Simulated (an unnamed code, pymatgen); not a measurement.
# An unknown phase: cell and symmetry from its lines

A single-phase powder gives the lines below with Cu Kα (mean) X-rays, λ = 1.54184 Å. It contains Mn and Cr.

The pattern is calculated, not measured: kinematic powder X-ray diffraction, neutral independent atoms without anomalous dispersion, Lorentz-polarisation factor of an unpolarised beam without monochromator (pymatgen; no thermal factor). Listed are lines of intensity 1 or more between 5° and 115°.

```csv
2θ (°),d (Å),I
24.098,3.6931,8.1
39.861,2.2616,27.5
47.121,1.9287,100.0
49.352,1.8466,41.0
57.642,1.5992,5.1
63.381,1.4675,1.5
72.373,1.3057,7.7
77.546,1.2310,26.1
85.962,1.1308,23.1
90.959,1.0812,1.1
99.322,1.0114,3.6
104.426,0.9755,10.7
106.152,0.9643,15.3
113.227,0.9233,1.4
```

Q: What are the crystal system, the lattice parameters and the possible space groups?

Take 1/d² = (2 sin θ/λ)² for each line. The values are whole multiples N of one number, 0.024439 Å⁻², so the metric is cubic with N = h² + k² + l².

```
 2θ (°)  1/d² (Å⁻²)   N       hkl  a = d√N (Å)
 24.098     0.07332   3       111       6.3966
 39.861     0.19552   8       220       6.3967
 47.121     0.26884  11       311       6.3967
 49.352     0.29327  12       222       6.3967
 57.642     0.39103  16       400       6.3967
 63.381     0.46435  19       331       6.3967
 72.373     0.58654  24       422       6.3967
 77.546     0.65987  27  511, 333       6.3967
 85.962     0.78206  32       440       6.3967
 90.959     0.85538  35       531       6.3967
 99.322     0.97758  40       620       6.3967
104.426     1.05089  43       533       6.3967
106.152     1.07534  44       622       6.3967
113.227     1.17309  48       444       6.3967
```

Cell: a = 6.3967 Å; volume 261.7 Å³.

All indices obey h, k, l all odd or all even, so the lattice is face-centred (F). Further conditions: 0kl: k+l=4n (conditions on zones mark glide planes, those on rows screw axes). Absences alone leave Fd-3 and Fd-3m; intensities must choose among them.

The lines alone don't give the cell's content. In the model, 8 formula units of Mn2Cr fill the cell, 10.9 Å³ a site, density 8.22 g/cm³.

Structure used (Mn₂Cr, Fd-3m (no. 227, origin choice 1)):

| site | atom | x | y | z |
| --- | --- | --- | --- | --- |
| 16c | Mn | 3/8 | 1/8 | 3/8 |
| 8b | Cr | 1/4 | 3/4 | 1/4 |

A made-up structure: cell and coordinates come from a PBEsol relaxation of a made-up starting structure.

What the underlying runs cost (Mn2Cr), all on 4 threads of Intel Xeon Platinum 8488C (Sapphire Rapids), shared host:

| program | run | level | atoms | k-mesh | cutoff | wall time |
| --- | --- | --- | --- | --- | --- | --- |
| pymatgen | X-ray powder pattern | – | – | – | – | 1.4 s |
| unnamed code | cell relaxation | PBEsol, spin-polarised | 6 | 7×7×7 | 420 eV | 58 s |

[Logs are printed without paths, hosts, clocks, repeated set-up lines and the standing remarks that a program may print on its own settings, such as how far it seeks lower states.]

[A formula made up here can match a known compound.]
